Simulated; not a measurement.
**Nb(100) slab, 3 layers: phonon inputs changed**

Wanted: the effect of changed and faulty phonon settings on Nb(100) slab, 3 layers.

Main program and level: unnamed code; DFT PBE, scalar-relativistic, plane waves, PAW.

## (1) Starting point

The cell holds 3 atoms: 3 Nb. Cell: a = 3.270 Å, b = 3.270 Å, c = 30.400 Å, α = 90.0°, β = 90.0°, γ = 90.0°. Vacuum lies along c.

Coordinates:

```cif
data_structure
_symmetry_space_group_name_H-M 'P 1'
_symmetry_Int_Tables_number 1
_cell_length_a 3.2700
_cell_length_b 3.2700
_cell_length_c 30.4000
_cell_angle_alpha 90.000
_cell_angle_beta 90.000
_cell_angle_gamma 90.000
_cell_volume 325.07
loop_
_atom_site_label
_atom_site_type_symbol
_atom_site_fract_x
_atom_site_fract_y
_atom_site_fract_z
_atom_site_occupancy
Nb1 Nb 0.00000 0.00000 0.22030 1
Nb2 Nb 0.50000 0.50000 0.26809 1
Nb3 Nb 0.00000 0.00000 0.31588 1
```

## (2) Modes at Γ

The cell comes from relaxations at this level that are not shown. The zone centre comes first: it holds the modes that light can see, as far as symmetry allows. No field response is asked, since the mesh shows no gap.

Input file input.yaml:

```yaml
crystal:
  lattice:
    - [3.2700320031, 0.0, 0.0]
    - [0.0, 3.2700320031, 0.0]
    - [0.0, 0.0, 30.4000004]
  atoms:
    - { symbol: Nb, position: [0.0, 0.0, 0.2202992907] }
    - { symbol: Nb, position: [0.5, 0.5, 0.2680921017] }
    - { symbol: Nb, position: [0.0, 0.0, 0.3158849128] }
  periodic: [true, true, false]
kpoints:
  mp_grid: { grid: [12, 12, 1] }
hamiltonian:
  xc: pbe
scf:
  occupations: { method: methfessel_paxton, width: 0.15 }
output:
  eigenvalues: true
phonons:
  method: dfpt
```

Started as:

```sh
$ dft run input.yaml --threads 8 --pin off --max-ram 14336MiB --backend cpu --events-out ev --progress --plain --runs-dir out
```

Numbers of over 12 decimals in the logs are rounded to 6 here.

What it wrote:

```text
Warning: crystal.symmetry: narrowed to the stabiliser of the run's FFT grids — unitary ops 16 → 8. A phonons.method: dfpt run fills in the rows of the dynamical matrix that it does not solve by its symmetry operations, which is exact only for operations that map its FFT grids onto themselves: filled in by any other, the frequencies could depend on the order in which like atoms are typed, or, by more than the grids' own error, on where the crystal sits among the grids' points. Excluded: 8 operations. The run can therefore solve more perturbations, solve them on more k-points, or both, and cost more. [rest of the remark cut]
Engine: dft, x86_64-unknown-linux-gnu
Pseudopotentials: kind: paw
Pseudopotential: Nb, paw, valence charge 13, recommended cutoff 420 eV (normal), Nb.paw
Functional definition: PBE
  parameter kappa = 0.804
  parameter beta = 0.066725
  exchange = pbe_x(kappa = kappa, mu = beta*pi^2/3)
  correlation = pbe_c(beta = beta)
Crystal: 3 atoms, lattice volume = 325.071 Å³
Basis set: ecut = 420 eV, 6453 PW (Γ), exchange–correlation on 48×48×432 points (8 copies of the dense FFT grid, shifted against one another)
Bands: 24, of which v1, the nominal top of the filled ones, is band 20 counted from 1 (19 counted from 0)
Symmetry: 16 space group operations
k-points: 49 of 144 (irreducible under 2 space group operations, time reversal used)
Non-local potential: Nb, projectors of the file, l = 0: 3, l = 1: 2, l = 2: 2, l = 3: 1
PAW form: soft (Blöchl's): semilocal exchange-correlation on the pseudo side does not see the compensation charge
PAW one-centre angular grid: Nb, 590 points (default); XC on 64 Gauss nodes
Initial density: superposition of atomic densities (neutral atoms: chi_scale 0, normalization atom), corrected by the library's trained network
Initial wavefunctions: pseudopotential atomic-orbital guess
Functional: x = pbe(κ = 0.804, μ = 0.219515), c = pbe(β = 0.066725)
SCF iter   1: F=—  HF=-13653.857450 eV  |F-HF|=—  |Δ(HF+E_count)|=         —  Δρ=3.94e-3  dr2=9.72e-2  ethr=1.77e-3  ⟨swp⟩=10.8  Hψ=17553  notcnv=0
automatic band count: the SCF goes on with 28 bands, as 24 were too few: they end inside the smearing window of the response
preconditioner: auto → LDOS  [metal: Δε(μ)=0.033 eV  Ē_g=4.078 eV  σ=0.150 eV  W_gap=0.18  n_scr=18 (ndim 8)  ℏωp=8.0 eV  f_vac=0.750  D(μ)=1.58/eV (n_scr^D=8)  β→1.0]
SCF iter   2: F=—  HF=-13653.865736 eV  |F-HF|=—  |Δ(HF+E_count)|=   8.29e-3  S|Δr|=    0.00e0  Δρ=4.47e-3  dr2=1.33e-1  ethr=2.49e-4  ⟨swp⟩=3.1  Hψ=3304  notcnv=0  defer=100
SCF iter   3: F=—  HF=-13653.841719 eV  |F-HF|=—  |Δ(HF+E_count)|=   2.40e-2  S|Δr|=    0.00e0  Δρ=1.06e-3  dr2=1.09e-2  ethr=2.49e-4  ⟨swp⟩=2.6  Hψ=2251  notcnv=0  defer=100
SCF iter   4: F=—  HF=-13653.841516 eV  |F-HF|=—  |Δ(HF+E_count)|=   2.03e-4  S|Δr|=    0.00e0  Δρ=3.70e-4  dr2=1.72e-3  ethr=2.78e-5  ⟨swp⟩=3.2  Hψ=2360  notcnv=0  defer=100
SCF iter   5: F=—  HF=-13653.841367 eV  |F-HF|=—  |Δ(HF+E_count)|=   1.49e-4  S|Δr|=    0.00e0  Δρ=1.00e-4  dr2=3.08e-5  ethr=4.42e-6  ⟨swp⟩=2.7  Hψ=1833  notcnv=0  defer=100
SCF iter   6: F=—  HF=-13653.841388 eV  |F-HF|=—  |Δ(HF+E_count)|=   2.03e-5  S|Δr|=    0.00e0  Δρ=4.73e-5  dr2=1.77e-5  ethr=7.89e-8  ⟨swp⟩=4.0  Hψ=2965  notcnv=0  defer=100
SCF iter   7: F=—  HF=-13653.841389 eV  |F-HF|=—  |Δ(HF+E_count)|=   1.49e-6  S|Δr|=    0.00e0  Δρ=1.02e-5  dr2=5.83e-7  ethr=4.53e-8  ⟨swp⟩=2.7  Hψ=1837  notcnv=0  defer=100
SCF iter   8: F=—  HF=-13653.841552 eV  |F-HF|=—  |Δ(HF+E_count)|=   1.63e-4  S|Δr|=    0.00e0  Δρ=2.68e-6  dr2=1.79e-8  ethr=1.50e-9  ⟨swp⟩=3.3  Hψ=2692  notcnv=0  defer=35
SCF iter   9: F=—  HF=-13653.841552 eV  |F-HF|=—  |Δ(HF+E_count)|=   1.35e-8  S|Δr|=    0.00e0  Δρ=8.94e-7  dr2=3.14e-9  ethr=4.60e-11  ⟨swp⟩=3.7  Hψ=2819  notcnv=0  defer=35
SCF iter  10: F=—  HF=-13653.841552 eV  |F-HF|=—  |Δ(HF+E_count)|=   2.82e-9  S|Δr|=    0.00e0  Δρ=1.02e-7  dr2=2.39e-11  ethr=8.04e-12  ⟨swp⟩=3.8  Hψ=2838  notcnv=0  defer=35
SCF iter  11: F=—  HF=-13653.841552 eV  |F-HF|=—  |Δ(HF+E_count)|=  4.91e-10  S|Δr|=    0.00e0  Δρ=4.82e-8  dr2=1.26e-11  ethr=1.00e-12  ⟨swp⟩=20.0  Hψ=10414  notcnv=0
SCF iter  12: F=-13653.841552 eV  HF=-13653.841552 eV  |F-HF|=4.00e-11  |Δ(HF+E_count)|=  3.27e-11  S|Δr|=    0.00e0  Δρ=1.01e-8  dr2=8.27e-13  ethr=1.00e-12  ⟨swp⟩=7.0  Hψ=5952  notcnv=0
SCF 1 converged in 12 iterations: F = -13653.841552 eV  dr2 = 8.27e-13
  greatest PAW one-centre occupation: 0.998 electrons in one spin orbital (limit 2), on the Nb atom at site 1 (counted from 0), in its partial waves of l = 0
DFPT response loops at Γ: preconditioner auto → none (partly filled bands, converged f_vac=0.750); β = 0.50; Broyden in place of MSR1
SCF converged after 12 iterations
Stability not checked: this state was not tested for a lower state beside it, because cold or Methfessel-Paxton smearing, or corrected tetrahedra, fill the levels in a way that the test cannot read (fill_not_monotonic; see scf.lower_state_search)
Free energy (F): -13653.841552 eV
Harris-Foulkes:  -13653.841552 eV  (|F-HF|=4.00e-11)
Internal energy: -13653.848802 eV  (E = F + TS)
E sigma→0 (E₀):  -13653.843365 eV
Entropy (-TS):   0.007250 eV (2.417 meV/atom)
Fermi energy:    -3.626577 eV
--- Per-component energies (eV) ---
  E_band       = -1050.804562
  E_kinetic    = 1183.776054
  E_local      = -81211.679689  (includes V_loc(G=0)·N_el)
  E_nonlocal   = 363.535053
  E_hartree    = 39786.937713
  E_xc         = -524.393637
  E_vxc        = -635.805766  (∫ρ·V_xc dr)
  E_paw        = -9221.312947  (= ΣΔE_a)
  E_vpaw       = -324.505601  (= ΣTr[D̂ρ^β])
  E_aug_tail   = 0.000023  (compensation charges beyond the density's cutoff)
  E_ewald      = 35969.288629
  E_smearing   = 0.007250  (= −TS)
  E_closure    = 0.000000  (closes the sum)
  Σ components = -13653.841552   (vs F -13653.841552, Δ=0.00e0)
--- Band table (eV; the first three rows and the last of 49) ---
  k-point 0: bands = [... 16 lower, -5.0567, -3.7128, -3.5188, -3.2996, -3.2775, -3.2775, -2.9684, -2.9684, ... 4 higher]
  k-point 1: bands = [... 16 lower, -5.0414, -4.0199, -3.8492, -3.4355, -3.2739, -3.1177, -2.7088, -2.6855, ... 4 higher]
  k-point 2: bands = [... 16 lower, -4.8421, -4.4937, -4.3035, -3.8413, -3.1516, -2.7897, -2.4229, -2.2256, ... 4 higher]
  k-point 48: bands = [... 16 lower, -4.9768, -4.7951, -4.7951, -2.0712, -2.0712, -1.6361, -0.9851, -0.2852, ... 4 higher]
  ° read free of the cell's end (the report's vacuum.weakly_bound_levels)
--- Phonons (Γ-DFPT): 6 representative perturbations + reference, on 49 of 144 k-points (Σ response iterations 30) ---
  ASR residual: 6.617e-5 → 0.000e0 eV/Å²; symmetrization residual: 2.581e-5 eV/Å²
  The last average, over the group as it would stand without the narrowing to the FFT grids, took up to 4.888e-6 eV/Å² of the zone centre's force constants
  ASR residual per site (eV/Å²): 6.62e-5 4.04e-5 6.52e-5
  Γ frequencies (cm⁻¹): 0.00 0.00 0.00 104.11 104.11 210.34 240.29 240.29 257.00
  non-analytic LO–TO correction: not included (Born effective charges unavailable; polar crystals: no LO–TO splitting at Γ)
```

Run time: 32 s. Hardware: 8 threads of Intel Xeon Platinum 8488C (Sapphire Rapids), shared host; peak memory 1.8 GiB.

In the SCF lines HF is the Harris–Foulkes energy and dr2 the Hartree energy of the density residual, in eV; the loop may stop once dr2 is under the threshold and the program's other checks hold. Hψ counts applications of the Hamiltonian.

Numbers from this step:

| Item | Value |
| --- | --- |
| gap on the k-mesh | 0 eV |
| sum-rule residual before enforcement | 6.62e-5 eV/Å² |
| point group | 4/mmm |
| area per atom | 3.564 Å² |
| highest optical mode at the zone centre (no LO-TO term) | 257 cm⁻¹ |
| lowest optical zone-centre mode | 104.1 cm⁻¹ |

Patterns of degenerate modes are one choice out of their space. Modes at Γ:

| mode | frequency (cm⁻¹) | symmetry |
| --- | --- | --- |
| 1 | 0.0 | acoustic |
| 2 | 0.0 | acoustic |
| 3 | 0.0 | acoustic |
| 4 | 104.1 | Eg |
| 5 | 104.1 | Eg |
| 6 | 210.3 | A1g |
| 7 | 240.3 | Eu |
| 8 | 240.3 | Eu |
| 9 | 257.0 | A2u |

Displacements in mode 4 (104.1 cm⁻¹), the largest set to 1:
```
Nb1  0.00  1.00  0.00
Nb2  0.00  0.00  0.00
Nb3  0.00 -1.00  0.00
```

Displacements in mode 8 (240.3 cm⁻¹), the largest set to 1:
```
Nb1  0.00 -0.50  0.00
Nb2  0.00  1.00  0.00
Nb3  0.00 -0.50  0.00
```

Before it was imposed, the acoustic sum rule was missed by 6.6e-5 eV/Å². Small misses are needed for a sound result but don't prove that mesh and cutoff are converged. The lowest optical mode is real, 104 cm⁻¹.

## (3) Response at finite wavevector

Stability and thermal properties need the whole zone. Linear response on a 4×4×1 q mesh gives force constants as far as a supercell of that size would.

Edit input.yaml of step 2 so:

```diff
@@ -20 +20,6 @@
   method: dfpt
+  qmesh: [4, 4, 1]
+  temperatures: { t_max: 1000, t_step: 50 }
+  qpath:
+    path: [[0.0, 0.0, 0.0], [0.0, 0.5, 0.0], [0.5, 0.5, 0.0], [0.0, 0.0, 0.0]]
+    npoints: 10
```

What it wrote:

```text
[...]
Crystal: 3 atoms, lattice volume = 325.071 Å³
Basis set: ecut = 420 eV, 6453 PW (Γ), exchange–correlation on 48×48×432 points (8 copies of the dense FFT grid, shifted against one another)
Bands: 24, of which v1, the nominal top of the filled ones, is band 20 counted from 1 (19 counted from 0)
Symmetry: 16 space group operations
k-points: 28 of 144 (irreducible under 8 space group operations)
[...]
SCF iter   1: F=—  HF=-13653.857560 eV  |F-HF|=—  |Δ(HF+E_count)|=         —  Δρ=3.93e-3  dr2=9.70e-2  ethr=1.77e-3  ⟨swp⟩=10.8  Hψ=10130  notcnv=0
[...]
SCF iter  12: F=-13653.841552 eV  HF=-13653.841552 eV  |F-HF|=2.55e-11  |Δ(HF+E_count)|=  6.91e-11  S|Δr|=    0.00e0  Δρ=5.75e-9  dr2=2.93e-13  ethr=1.00e-12  ⟨swp⟩=7.1  Hψ=3436  notcnv=0
SCF 1 converged in 12 iterations: F = -13653.841552 eV  dr2 = 2.93e-13
[...]
phonons: the bands overlap, so this run is a metal and interpolates without the dipole-dipole term. If the crystal is really an insulator or semiconductor, its LO-TO splitting is missing
NSCF: frozen V_eff on 28 k-points
[...]
DFPT response loops at q = (0, 0, 0) (fractional): preconditioner auto → none (partly filled bands, converged f_vac=0.750); β = 0.50; Broyden in place of MSR1
[...]
SCF converged after 12 iterations
[...]
Free energy (F): -13653.841552 eV
[...]
Internal energy: -13653.848802 eV  (E = F + TS)
E sigma→0 (E₀):  -13653.843365 eV
Entropy (-TS):   0.007250 eV (2.417 meV/atom)
Fermi energy:    -3.626578 eV
[...]
--- Band table (eV; the first three rows and the last of 28) ---
  k-point 0: bands = [... 16 lower, -5.0567, -3.7128, -3.5188, -3.2996, -3.2775, -3.2775, -2.9684, -2.9684, ... 4 higher]
  k-point 1: bands = [... 16 lower, -5.0414, -4.0199, -3.8492, -3.4355, -3.2739, -3.1177, -2.7088, -2.6855, ... 4 higher]
  k-point 2: bands = [... 16 lower, -4.8421, -4.4937, -4.3035, -3.8413, -3.1516, -2.7897, -2.4229, -2.2256, ... 4 higher]
  k-point 27: bands = [... 16 lower, -4.9768, -4.7951, -4.7951, -2.0712, -2.0712, -1.6361, -0.9851, -0.2852, ... 4 higher]
  ° read free of the cell's end (the report's vacuum.weakly_bound_levels)
--- Phonons (Γ-DFPT): 6 representative perturbations + reference (Σ response iterations 27) ---
  ASR residual: 5.594e-5 → 0.000e0 eV/Å²; symmetrization residual: 1.081e-5 eV/Å²
[...]
ASR residual per site (eV/Å²): 5.59e-5 5.20e-5 5.33e-5
  Γ frequencies (cm⁻¹): 0.00 0.00 0.00 104.11 104.11 210.34 240.29 240.29 257.00
--- Phonons (arbitrary-q DFPT): 6 irreducible q on the 4×4×1 mesh ---
  q = [0.0000, 0.0000, 0.0000] (star 1, of the zone-centre solve; hermiticity 1.44e-6, symmetrization 5.48e-13, taken by the last average 1.99e-7): -0.00 0.00 0.00 104.11 104.11 210.34 240.29 240.29 257.00
  q = [0.0000, 0.2500, 0.0000] (star 4, 9 solved perturbations on 84 of 144 k-point pairs; hermiticity 1.25e-6, symmetrization 1.57e-9, taken by the last average 2.47e-7): 34.66 52.06 100.35 117.39 146.00 179.84 221.74 238.15 238.17
[...]
q = [0.2500, 0.2500, 0.0000] (star 4, 6 solved perturbations in 666 linear systems a pass and spin channel, the states on 144 of 144 k-point pairs; hermiticity 1.35e-6, symmetrization 1.95e-9, taken by the last average 2.13e-7): 67.21 105.05 113.43 122.24 143.52 165.90 225.72 239.75 247.76
[...]
sum rule: each row above includes the acoustic sum rule's correction from the zone centre's row sums; it moved no ω² by more than (0.40 cm⁻¹)²
  mesh force constants: q→R imaginary residual 2.37e-18; ASR residual 5.594e-5 → 0.000e0 eV/Å²; symmetrization residual 3.553e-15 eV/Å²
  interpolated dispersion: 31 rows × 9 modes
  density of states and harmonic sums: on the 20×20×1 q-mesh, interpolated from the force constants of a 4×4×1 supercell (no non-analytic term)
  largest difference from the sums on the solved wave vectors: F 3.69e-2 eV, S 4.72e-5 and C_V 1.03e-5 eV/K
  zero-point energy: 0.087188 eV/cell   skipped modes (ω ≤ 0): 8, of them read as no rigid motion or as one in doubt: 5 (6.000e-2 modes/cell left out, lowest -11.70 cm⁻¹)   left out of the sums: 7.50e-3 of the cell's modes: C_V's classical limit lies that fraction below 3 k_B per atom; for a crystal, a wire or a layer, F and S can be off by more, and a phonons.interpolated_qmesh denser along its periods is the remedy for the sampling
```

Run time: 4.5 min. Hardware: 8 threads; peak memory 3 GiB.

This step gave:

* sum-rule residual before enforcement: 5.59e-5 eV/Å²
* lowest frequency on the path: -11.70 cm⁻¹
* highest frequency on the path or at a solved wavevector: 272.9 cm⁻¹
* lowest mode on the q mesh (acoustic modes at Γ apart): 34.66 cm⁻¹

Frequencies (cm⁻¹) solved at each irreducible wavevector; negative means imaginary. Frequencies by wavevector, by row:

| q in reciprocal lattice units | star | mode 1 | mode 2 | mode 3 | mode 4 | mode 5 | mode 6 | mode 7 | mode 8 | mode 9 |
| --- | --- | --- | --- | --- | --- | --- | --- | --- | --- | --- |
| 0 0 0 | 1 | 0 | 0 | 0 | 104.1 | 104.1 | 210.3 | 240.3 | 240.3 | 257 |
| 0 0.25 0 | 4 | 34.7 | 52.1 | 100.3 | 117.4 | 146 | 179.8 | 221.7 | 238.2 | 238.2 |
| 0 -0.5 0 | 2 | 55.5 | 104 | 122 | 151.7 | 153.1 | 155.1 | 182.8 | 209.3 | 269 |
| 0.25 0.25 0 | 4 | 67.2 | 105 | 113.4 | 122.2 | 143.5 | 165.9 | 225.7 | 239.8 | 247.8 |
| 0.25 -0.5 0 | 4 | 75.9 | 114.5 | 131.2 | 132.6 | 162.1 | 167.8 | 197.9 | 225.3 | 271.9 |
| -0.5 -0.5 0 | 1 | 106.2 | 106.2 | 133.9 | 133.9 | 170.3 | 177.5 | 203.1 | 255.7 | 255.7 |

Symmetry leaves 6 wavevectors to solve. The lowest mode among them, the acoustic zeros apart, lies at q = (0, 0.25, 0) and is real, 34.7 cm⁻¹. Between them the interpolated path dips to 12i cm⁻¹.

(Continued in part 2 of 2.)

[Logs are printed without paths, hosts, clocks, repeated set-up lines and the standing remarks that a program may print on its own settings, such as how far it seeks lower states.]

[Hosts, paths, dates, database ids (printed as entryN), source tags and the programs' standing remarks are cut or masked in the printed files.]
